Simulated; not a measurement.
# MoSTe/MoSTe (bilayer of trigonal-prismatic sheets): the gap up the ladder of methods

Aim: the gap of MoSTe/MoSTe (bilayer of trigonal-prismatic sheets) at several levels of theory on one structure, with the time that each takes.

Main program and level: unnamed code; density functionals, hybrids and G0W0, plane waves, PAW.

Most raw output is cut from this account.

In doubt: masses and optical values from hybrid runs of this build are listed as unsure (step 6), which bears on the screening that GW takes from such a start.

### 1. Starting point

The cell holds 6 atoms: 2 Mo, 2 S and 2 Te. Cell: a = 3.326 Å, b = 3.326 Å, c = 43.700 Å, α = 90.0°, β = 90.0°, γ = 120.0°. Regions: layer 1 (MoSTe), 3 atoms (1 Mo, 1 S and 1 Te); layer 2 (MoSTe), 3 atoms (1 Mo, 1 S and 1 Te). Vacuum lies along c.

The structure was relaxed with PBE-D3(BJ). At the settings of the band run the largest force is still 0.15 eV/Å. The runs that relaxed it are not among those shown. Spin-orbit coupling is left out unless a step names it. The Coulomb interaction is cut off across the vacuum.

### 2. PBE on the 6×6×1 mesh

The cheap functional maps the bands first; the places of the edges decide which points the dearer methods must see.

This step: DFT, PBE, plane waves, PAW; PAW set soft_1.

Input file input.yaml:

```yaml
crystal:
  lattice:
    - [3.3255730885, 0.0, 0.0]
    - [-1.6627865443, 2.8800307768, 0.0]
    - [0.0, 0.0, 43.7]
  atoms:
    - { symbol: Mo, position: [0.3333333333, 0.6666666667, 0.4264912392] }
    - { symbol: S, position: [0.6666666667, 0.3333333333, 0.460264441] }
    - { symbol: Te, position: [0.6666666667, 0.3333333333, 0.3827576964] }
    - { symbol: Mo, position: [0.3333333333, 0.6666666667, 0.5735087608] }
    - { symbol: S, position: [0.6666666667, 0.3333333333, 0.539735559] }
    - { symbol: Te, position: [0.6666666667, 0.3333333333, 0.6172423036] }
  periodic: [true, true, false]
kpoints:
  mp_grid: { grid: [6, 6, 1] }
  band_path:
    path:
      - [0, 0, 0]
      - [0.5, 0, 0]
      - [0.3333333333333, 0.3333333333333, 0]
      - [0, 0, 0]
    npoints: 10
hamiltonian:
  xc: pbe
  pseudopotentials: { kind: paw, paw: { folder: soft_1 } }
scf:
  occupations: { method: fermi_dirac, width: 0.02 }
  n_extra_bands: 6
output:
  eigenvalues: true
  forces: true
  stress: true
  write_density: true
  write_potential: true
  elf: true
  volumetric_format: npy
```

The run is started by

```console
dft run input.yaml --threads 8 --pin off --max-ram 17510MiB --backend cpu --events-out ev --progress --plain --runs-dir out
```

Elapsed: 6.7 s, on 8 threads of Arm Neoverse V1, shared host; peak memory 1.3 GiB; 51 s of CPU time.

Numbers from this step:

- filled bands: 36
- gap: 0.5228 eV
- valence top at: Γ
- conduction bottom at: k = (0.200, 0.200, 0.000)
- least direct gap: 1.450 eV
- cell height: 43.7 Å
- thickness between outer atoms: 10.25 Å
- ionisation potential (top face): 3.852 eV
- electron affinity (top face): 3.329 eV

The gap is indirect, with the least direct gap 0.93 eV higher.

### 3. PBE+SOC on the 6×6×1 mesh

The many-body steps leave out spin-orbit coupling, so its effect is taken from a two-component run, with twice the bands.

This step: DFT, PBE with spin-orbit coupling, plane waves, PAW; PAW set soft_1.

input.yaml: that of step 2 with these lines changed.

```diff
@@ -17,13 +17,17 @@
     path:
-      - [0, 0, 0]
-      - [0.5, 0, 0]
-      - [0.3333333333333, 0.3333333333333, 0]
-      - [0, 0, 0]
-    npoints: 10
+      - [0.0, 0.0, 0.0]
+      - [0.5, 0.0, 0.0]
+      - [0.3333333333, 0.3333333333, 0.0]
+      - [0.2, 0.2, 0.0]
+      - [0.1666666667, 0.1666666667, 0.0]
+    npoints: 1
 hamiltonian:
   xc: pbe
-  pseudopotentials: { kind: paw, paw: { folder: soft_1 } }
+  pseudopotentials: { kind: paw_fr, paw: { folder: soft_1 } }
 scf:
   occupations: { method: fermi_dirac, width: 0.02 }
-  n_extra_bands: 6
+  n_extra_bands: 12
+magnetization:
+  noncollinear: true
+  spin_orbit: true
 output:
@@ -32,5 +36 @@
   stress: true
-  write_density: true
-  write_potential: true
-  elf: true
-  volumetric_format: npy
```

Run time: 25 s. Hardware: 8 threads; peak memory 3.6 GiB; 3.2 min of CPU time.

This step gave:

- gap: 0.5229 eV
- valence top at: Γ
- conduction bottom at: k = (0.200, 0.200, 0.000)
- least direct gap: 1.388 eV
- cell height: 43.7 Å
- thickness between outer atoms: 10.25 Å
- ionisation potential (top face): 3.841 eV
- electron affinity (top face): 3.318 eV

The gap is that of PBE.

### 4. HSE06 on the 6×6×1 mesh

The screened hybrid is the usual rung above semilocal functionals: a quarter of exact exchange, cut off beyond a few ångström.

This step: DFT, HSE06, plane waves, PAW; PAW set soft_1.

input.yaml: that of step 3 with these lines changed.

```diff
@@ -24,13 +24,8 @@
 hamiltonian:
-  xc: pbe
-  pseudopotentials: { kind: paw_fr, paw: { folder: soft_1 } }
+  xc: hse06
+  pseudopotentials: { kind: paw, paw: { folder: soft_1 } }
 scf:
-  occupations: { method: fermi_dirac, width: 0.02 }
-  n_extra_bands: 12
-magnetization:
-  noncollinear: true
-  spin_orbit: true
+  occupations: { method: fixed }
+  n_extra_bands: 6
 output:
   eigenvalues: true
-  forces: true
-  stress: true
```

Run time: 88 s. Hardware: 8 threads; peak memory 7.3 GiB; 11 min of CPU time.

This step gave:

| Quantity | Value |
| --- | --- |
| gap | 0.9768 eV |
| valence top at | Γ |
| conduction bottom at | k = (0.200, 0.200, 0.000) |
| least direct gap | 1.969 eV |
| ionisation potential (top face) | 4.168 eV |
| electron affinity (top face) | 3.191 eV |

The gap stands +0.45 eV against PBE.

### 5. G0W0@PBE, 6×6×1 mesh, 617 empty bands, screening to 75 eV, PAW set soft_1 files

G0W0 replaces the xc potential by the self-energy, built once from these orbitals. Only a window of levels is corrected, while the sums run over the empty bands that the input names. This step takes PAW set soft_1 files.

This step: G0W0 on PBE, plane waves, PAW; PAW set soft_1.

input.yaml: that of step 4 with these lines changed.

```diff
@@ -15,12 +15,4 @@
   mp_grid: { grid: [6, 6, 1] }
-  band_path:
-    path:
-      - [0.0, 0.0, 0.0]
-      - [0.5, 0.0, 0.0]
-      - [0.3333333333, 0.3333333333, 0.0]
-      - [0.2, 0.2, 0.0]
-      - [0.1666666667, 0.1666666667, 0.0]
-    npoints: 1
 hamiltonian:
-  xc: hse06
+  xc: pbe
   pseudopotentials: { kind: paw, paw: { folder: soft_1 } }
@@ -28,4 +20,8 @@
   occupations: { method: fixed }
-  n_extra_bands: 6
-output:
-  eigenvalues: true
+  convergence: { dr2_threshold: 1.0e-10 }
+gw:
+  n_empty_bands: 617
+  ecut_chi: 75.0
+  qp_bands: [v2, c2]
+  qp_kpoints: band_edges
+  screening: { model: contour_deformation }
```

The job ended after 8.5 min (8 threads; peak memory 13 GiB).

This step gave:

```
bands summed                                 : 653
plane waves in the screening matrix          : 643
G0W0 gap on the mesh                         : 0.9860 eV
k of the valence top                         : 0, 0, 0
k of the conduction bottom                   : 0.1667, 0.1667, 0
starting gap on the mesh                     : 0.5629 eV
least direct G0W0 gap on the computed points : 1.924 eV
```

The gap on the mesh goes from 0.56 eV to 0.99 eV, a correction of +0.42 eV. Between the two edge states, bare exchange in place of the xc potential would open the gap by 4.60 eV, and correlation takes back 4.18 eV. The start differs from the 0.52 eV found before because this mesh misses an edge.

### 6. G0W0@HSE06, 6×6×1 mesh, 286 empty bands, screening to 45 eV, PAW set soft_1 files

The same correction from a different start measures what one shot leaves open. Bands and cutoff are not those of the step before, so part of the change comes from them.

This step: G0W0 on HSE06, plane waves, PAW; PAW set soft_1.

input.yaml: that of step 5 with these lines changed.

```diff
@@ -16,3 +16,3 @@
 hamiltonian:
-  xc: pbe
+  xc: hse06
   pseudopotentials: { kind: paw, paw: { folder: soft_1 } }
@@ -20,6 +20,5 @@
   occupations: { method: fixed }
-  convergence: { dr2_threshold: 1.0e-10 }
 gw:
-  n_empty_bands: 617
-  ecut_chi: 75.0
+  n_empty_bands: 286
+  ecut_chi: 45
   qp_bands: [v2, c2]
```

The job ended after 5.9 min (8 threads; peak memory 10 GiB).

This step gave:

```
bands summed                                 : 322
plane waves in the screening matrix          : 269
G0W0 gap on the mesh                         : 1.146 eV
k of the valence top                         : 0, 0, 0
k of the conduction bottom                   : 0.1667, 0.1667, 0
starting gap on the mesh                     : 1.030 eV
least direct G0W0 gap on the computed points : 2.130 eV
```

Against the run with 6×6×1 mesh, 617 empty bands, screening to 75 eV, PAW set soft_1 files on PBE, the gap moves by +0.16 eV, while the start moved by +0.47 eV.

### 7. All levels together

Times are wall times on 8 threads of Arm Neoverse V1, shared host, good to a factor of about two. G0W0 rows are gaps on the mesh, lowered by the amount that the mesh misses the start's edges, a rough step that assumes the same correction there, and left as they are where G0W0 moved an edge. Each GW time includes its own self-consistent start, and the row with a band path holds that path's cost.

| level | mesh | empty bands, cutoff | gap (eV) | least direct gap (eV) | time |
| --- | --- | --- | --- | --- | --- |
| PBE | 6×6×1 | - | 0.52 | 1.45 | 6.7 s |
| PBE+SOC | 6×6×1 | - | 0.52 | 1.39 | 25 s |
| HSE06 | 6×6×1 | - | 0.98 | 1.97 | 88 s |
| G0W0@PBE | 6×6×1 | 617, 75 eV | 0.95 | - | 8.5 min |
| G0W0@HSE06 | 6×6×1 | 286, 45 eV | 1.09 | - | 5.9 min |

### 8. Summary of results

```
PBE              : 0.52 eV
PBE+SOC          : 0.52 eV
HSE06            : 0.98 eV
G0W0@PBE         : 0.95 eV (653 bands)
G0W0@HSE06       : 1.09 eV (322 bands)
how G0W0 is read : gap on the mesh, lowered by the amount that the mesh misses the start's edges, a rough step that assumes the same correction there
known limits     : not at the basis limit; coarse mesh for a sheet; no spin-orbit coupling
```

What this shows: The lowest rung within 0.25 eV of G0W0@PBE is HSE06 (0.98 eV). Of the functionals, HSE06 lies nearest G0W0@PBE (+0.03 eV), at 0.17 times its time. The G0W0 values span 0.15 eV over their starting points, which themselves span 0.45 eV; the highest and lowest are at different counts of bands, so the spread is not like for like. Spin-orbit coupling changes the PBE gap by +0.0002 eV; only rows marked SOC hold it. The G0W0 rows differ in bands and cutoff, so their differences hold a basis part of either sign. Bands and cutoff are finite, so the gap is not at the basis limit. The miss can reach some tenths of an eV and take either sign; the mesh is an error of its own. The mesh in the plane is coarse for a sheet; gap and any exciton binding can still move on denser ones.

[Paths, hosts, dates, memory and timing lines, banners, echoed tables and standing remarks are left out of the program output.]

[Logs are printed without paths, hosts, clocks, repeated set-up lines and the standing remarks that a program may print on its own settings, such as how far it seeks lower states.]

[Runs of the session that timed out or met a known fault of the program may be left out.]

[Cells called generated may have been cut or substituted from an entry of the Crystallography Open Database or the Materials Project.]

[Hosts, paths, dates, database ids (printed as entryN), source tags and the programs' standing remarks are cut or masked in the printed files.]
